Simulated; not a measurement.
## InGaP2 (zincblende [001] superlattice) (Pmm2): the gap up the ladder of methods

Wanted: a ladder of band gaps for InGaP2 (zincblende [001] superlattice) (Pmm2), from density functionals to G0W0.

Calculated with an electronic-structure code; density functionals, hybrids and G0W0, plane waves, PAW.

This is a report of a sequence of runs, with most program output left out.

The structure was built from a prototype and need not be the compound's stable phase.

### Step 1. The starting structure

The structure is tetragonal, space group P-4m2 (No. 115). The conventional cell has a = 3.993 Å, b = 3.993 Å, c = 11.367 Å, α = 90.00°, β = 90.00°, γ = 90.00°. Nearest to Ga lie 4 P at 2.38 to 2.39 Å. P has 4 Ga at 2.39 Å nearest. Nearest to P lie 2 Ga at 2.38 Å and 2 In at 2.52 Å. In has 4 P at 2.52 Å nearest. Nearest to P lie 4 In at 2.52 Å. It derives from GaP. Farther neighbours are not listed. That group holds within 0.01 Å; judged at 0.001 Å it is Pmm2 (No. 25).

The structure was relaxed with PBEsol. The runs that relaxed it are not among those shown.

The logs state that the PAW files were generated under PBE.

### Step 2. PBEsol on the 6×6×2 mesh

Levels along a band path and on the mesh show where this functional puts the band edges.

This step: DFT, PBEsol, plane waves, PAW; PAW set soft_1.

input.yaml

```yaml
crystal:
  lattice:
    - [3.9921846874, 0.0, 0.0]
    - [0.0, 3.9946131011, 0.0]
    - [0.0, 0.0, 11.367118017]
  atoms:
    - { symbol: Ga, position: [0.0, 0.0, 0.0584875526] }
    - { symbol: P, position: [0.5, 0.0, 0.1740143415] }
    - { symbol: Ga, position: [0.5, 0.5, 0.2893808615] }
    - { symbol: P, position: [0.0, 0.5, 0.4037060052] }
    - { symbol: In, position: [0.0, 0.0, 0.5392547433] }
    - { symbol: P, position: [0.5, 0.0, 0.673910065] }
    - { symbol: In, position: [0.5, 0.5, 0.8083718985] }
    - { symbol: P, position: [0.0, 0.5, 0.9441462251] }
kpoints:
  mp_grid: { grid: [6, 6, 2] }
  band_path:
    path:
      - [[0.0, 0.0, 0.0], [0.5, 0.0, 0.0], [0.5, 0.5, 0.0], [0.0, 0.5, 0.0], [0.0, 0.0, 0.0], [0.0, 0.0, 0.5], [0.5, 0.0, 0.5], [0.5, 0.5, 0.5], [0.0, 0.5, 0.5], [0.0, 0.0, 0.5]]
      - [[0.5, 0.0, 0.0], [0.5, 0.0, 0.5]]
      - [[0.0, 0.5, 0.0], [0.0, 0.5, 0.5]]
      - [[0.5, 0.5, 0.0], [0.5, 0.5, 0.5]]
    npoints: 10
hamiltonian:
  xc: pbesol
  pseudopotentials: { kind: paw, paw: { folder: soft_1 }, xc_functional: pbe }
scf:
  occupations: { method: fermi_dirac, width: 0.02 }
  n_extra_bands: 6
output:
  eigenvalues: true
  write_density: true
  write_potential: true
  elf: true
  volumetric_format: npy
```

The run is started by

```console
dft run input.yaml --threads 4 --pin off --max-ram 17510MiB --backend cpu --events-out ev --progress --plain --runs-dir out
```

Wall time 36 s (4 threads of Arm Neoverse N1, shared host); peak memory 0.83 GiB; 2.4 min of CPU time.

Numbers from this step:

* filled bands: 36
* gap: 0.9545 eV
* valence top at: Γ
* conduction bottom at: Γ
* least direct gap: 0.9545 eV

Over mesh and path the gap is 0.955 eV, direct, at k = Γ.

### Step 3. PBEsol+SOC on the 6×6×2 mesh

This run has two-component orbitals with spin-orbit coupling.

This step: DFT, PBEsol with spin-orbit coupling, plane waves, PAW; PAW set soft_1.

input.yaml, the sections that differ from step 2:

```yaml
kpoints:
  mp_grid: { grid: [6, 6, 2] }
  band_path:
    path:
      - [0.0, 0.0, 0.0]
      - [0.5, 0.0, 0.0]
      - [0.5, 0.5, 0.0]
      - [0.0, 0.5, 0.0]
      - [0.0, 0.0, 0.5]
      - [0.5, 0.0, 0.5]
      - [0.5, 0.5, 0.5]
      - [0.0, 0.5, 0.5]
    npoints: 1
hamiltonian:
  xc: pbesol
  pseudopotentials: { kind: paw_fr, paw: { folder: soft_1 }, xc_functional: pbe }
scf:
  occupations: { method: fermi_dirac, width: 0.02 }
  n_extra_bands: 12
magnetization:
  noncollinear: true
  spin_orbit: true
# crystal, output: as in step 2
```

Wall time 94 s (4 threads); peak memory 1.8 GiB.

Numbers from this step:

```yaml
gap: 0.9280 eV
valence_top_at: Γ
conduction_bottom_at: Γ
least_direct_gap: 0.9280 eV
```

Over mesh and listed points the gap is 0.928 eV, direct, at k = Γ. PBEsol+SOC against PBEsol: 0.928 − 0.955 = −0.027 eV, with the same mesh, set of files (read in its fully relativistic form for the spin-orbit run) and cutoff, and both edges at the same k points. The spin-orbit run sees mesh and listed points alone, so its gap is an upper bound: the coupling can move an edge off these points, the more so as this crystal has no centre of inversion, and the change over the zone, its sign included where it is small, is not known.

### Step 4. HSE06 on the 4×4×2 mesh

HSE06 mixes in a quarter of exact exchange at short range.

This step: DFT, HSE06, plane waves, PAW; PAW set soft_1.

Changes to input.yaml since step 3:

```diff
@@ -15,3 +15,3 @@
 kpoints:
-  mp_grid: { grid: [6, 6, 2] }
+  mp_grid: { grid: [4, 4, 2] }
   band_path:
@@ -28,10 +28,7 @@
 hamiltonian:
-  xc: pbesol
-  pseudopotentials: { kind: paw_fr, paw: { folder: soft_1 }, xc_functional: pbe }
+  xc: hse06
+  pseudopotentials: { kind: paw, paw: { folder: soft_1 } }
 scf:
-  occupations: { method: fermi_dirac, width: 0.02 }
-  n_extra_bands: 12
-magnetization:
-  noncollinear: true
-  spin_orbit: true
+  occupations: { method: fixed }
+  n_extra_bands: 6
 output:
```

Run time: 3.2 min. Hardware: 4 threads; peak memory 3.7 GiB; 12 min of CPU time.

This step gave:

```yaml
gap: 1.909 eV
valence_top_at: Γ
conduction_bottom_at: Γ
least_direct_gap: 1.909 eV
exact_exchange_fraction: 0.25
```

Over mesh and listed points the gap is 1.909 eV, direct, at k = Γ. HSE06 against PBEsol: 1.909 − 0.955 = +0.954 eV. The runs also differ in mesh (6×6×2 and 4×4×2), so how much of this comes from the functional alone is not known.

### Step 5. G0W0@PBEsol, 4×4×2 mesh, 351 empty bands, screening to 90 eV, PAW set soft_1 files

G0W0 replaces the xc potential by a self-energy built once from the orbitals of the start. Levels are corrected in the window of bands that the input names, at points of the mesh.

This step: G0W0 on PBEsol, plane waves, PAW; PAW set soft_1.

input.yaml

```yaml
crystal:
  lattice:
    - [3.9921846874, 0.0, 0.0]
    - [0.0, 3.9946131011, 0.0]
    - [0.0, 0.0, 11.367118017]
  atoms:
    - { symbol: Ga, position: [0.0, 0.0, 0.0584875526] }
    - { symbol: P, position: [0.5, 0.0, 0.1740143415] }
    - { symbol: Ga, position: [0.5, 0.5, 0.2893808615] }
    - { symbol: P, position: [0.0, 0.5, 0.4037060052] }
    - { symbol: In, position: [0.0, 0.0, 0.5392547433] }
    - { symbol: P, position: [0.5, 0.0, 0.673910065] }
    - { symbol: In, position: [0.5, 0.5, 0.8083718985] }
    - { symbol: P, position: [0.0, 0.5, 0.9441462251] }
kpoints:
  mp_grid: { grid: [4, 4, 2] }
hamiltonian:
  xc: pbesol
  pseudopotentials: { kind: paw, paw: { folder: soft_1 }, xc_functional: pbe }
scf:
  occupations: { method: fixed }
gw:
  n_empty_bands: 351
  ecut_chi: 90.0
  qp_bands: [v2, c2]
  qp_kpoints: band_edges
  screening: { model: contour_deformation }
```

The job ended after 9 min (4 threads; peak memory 2.6 GiB).

Numbers from this step:

* bands summed: 387
* RPA ε∞ on this mesh (eigenvalues): 15.96, 19.81, 19.89
* plane waves in the screening matrix: 349
* G0W0 gap over the corrected points: 1.677 eV
* k of the valence top: 0, 0, 0
* k of the conduction bottom: 0, 0, 0
* starting gap on the mesh: 0.9482 eV
* Z at the valence top: 0.7495
* Z at the conduction bottom: 0.7672
* least direct G0W0 gap over the corrected points: 1.677 eV

Over 10 of 18 irreducible mesh points the G0W0 gap is 1.677 eV, direct, at k = Γ. The PBEsol gap of this run on the mesh is 0.948 eV. The two states that bound the G0W0 gap lie that far apart at the start, so the correction of the gap is 1.677 − 0.948 = +0.729 eV.

### Step 6. The ladder

Each gap is the least one over the points named; times are wall times on shared hosts, not benchmarks. A G0W0 time includes the run's own self-consistent start. Runs with listed points see these and the mesh alone, so an edge that moves elsewhere is missed. Rows marked * are further runs, not shown as steps, whose inputs differ from the G0W0 step on the same start in the columns given; solver thresholds can differ too. Rows marked ? have an edge level that the program doubts.

| level | mesh | files, cutoff | bands summed, screening | points | gap (eV) | valence top | conduction bottom | least direct gap (eV) | time |
| --- | --- | --- | --- | --- | --- | --- | --- | --- | --- |
| PBEsol | 6×6×2 | soft_1 PAW, 420 eV | - | mesh and path | 0.955 | Γ | Γ | 0.955 | 36 s |
| PBEsol+SOC | 6×6×2 | soft_1 PAW, 420 eV | - | mesh and listed points | 0.928 | Γ | Γ | 0.928 | 94 s |
| HSE06 | 4×4×2 | soft_1 PAW, 420 eV | - | mesh and listed points | 1.909 | Γ | Γ | 1.909 | 3.2 min |
| G0W0@PBEsol*? | 4×4×2 | soft_1 PAW, 420 eV | 124, 36 eV | 10 of 18 irreducible mesh points | 1.625 | Γ | Γ | 1.625 | 89 s |
| G0W0@PBEsol | 4×4×2 | soft_1 PAW, 420 eV | 387, 90 eV | 10 of 18 irreducible mesh points | 1.677 | Γ | Γ | 1.677 | 9 min |

### Step 7. Outcome

| Quantity | Value |
| --- | --- |
| PBEsol, over mesh and path | 0.955 eV |
| PBEsol+SOC, over mesh and listed points | 0.928 eV |
| HSE06, over mesh and listed points | 1.909 eV |
| G0W0@PBEsol (387 bands, 4×4×2), over 10 of 18 irreducible mesh points | 1.677 eV |
| known limits | finite bands, screening cutoff and k mesh; no spin-orbit coupling in G0W0; d shells not analysed; screening cutoff under 40 eV in some runs |

The rows run from 0.928 eV (PBEsol+SOC) to 1.909 eV (HSE06). They differ in mesh, bands and screening cutoff of G0W0 and the points over which the gap was sought as well as in level, so only pairs that share these are like for like. PBEsol+SOC against PBEsol: 0.928 − 0.955 = −0.027 eV, with the same mesh, set of files (read in its fully relativistic form for the spin-orbit run) and cutoff, and both edges at the same k points. The spin-orbit run sees mesh and listed points alone, so its gap is an upper bound: the coupling can move an edge off these points, the more so as this crystal has no centre of inversion, and the change over the zone, its sign included where it is small, is not known. G0W0@PBEsol (387 bands, 4×4×2) moves the gap of its own start on the mesh by 1.677 − 0.948 = +0.729 eV, between the same two levels. Both edges that PBEsol shows over mesh and path lie at k points where levels were corrected. Levels at other points were not corrected, so a lower G0W0 gap elsewhere in the zone is not ruled out. What spin-orbit coupling does to the G0W0 levels was not computed, so no sum with the G0W0 gap is formed. For G0W0@PBEsol: from 124 bands and 36 eV to 387 bands and 90 eV the gap moves by 1.677 − 1.625 = +0.052 eV; bands and screening cutoff rise together, so their parts are not told apart. Two runs can't test a law of convergence, so the limit is not known. The G0W0 runs are scalar-relativistic. One-shot GW is known to converge slowly in bands for compounds with shallow d shells. The cell holds Ga and In; the filling of the d shell and its place against the gap were not analysed here. No pair of G0W0 runs that differ in the mesh alone is shown (4×4×2 is a supercell whose nearest images lie 16 Å apart), so the error from the mesh is not known here. G0W0 is shown with one set of atomic data (soft_1 PAW), so the error from the files is not known here. A screening cutoff under 40 eV is crude: G0W0@PBEsol with 124 bands at 36 eV.

[Paths, hosts, dates, memory and timing lines, banners, echoed tables and standing remarks are left out of the program output.]

[Logs are printed without paths, hosts, clocks, repeated set-up lines and the standing remarks that a program may print on its own settings, such as how far it seeks lower states.]

[Runs of the session that timed out or met a known fault of the program may be left out.]

[Cells called generated may have been cut or substituted from an entry of the Crystallography Open Database or the Materials Project.]

[Hosts, paths, dates, database ids (printed as entryN), source tags and the programs' standing remarks are cut or masked in the printed files.]

[Where an RPA ε∞ is given, it is that of the G0W0 mesh and is not shown converged in it. Names of k-points follow the symmetry that the program found, which can be lower than the space group named. Band edges on a path are those of the sampled points; other points can move an edge, and change direct to indirect where valleys lie close.]

[Hybrid gaps are those of their k-mesh and are not shown converged in it.]
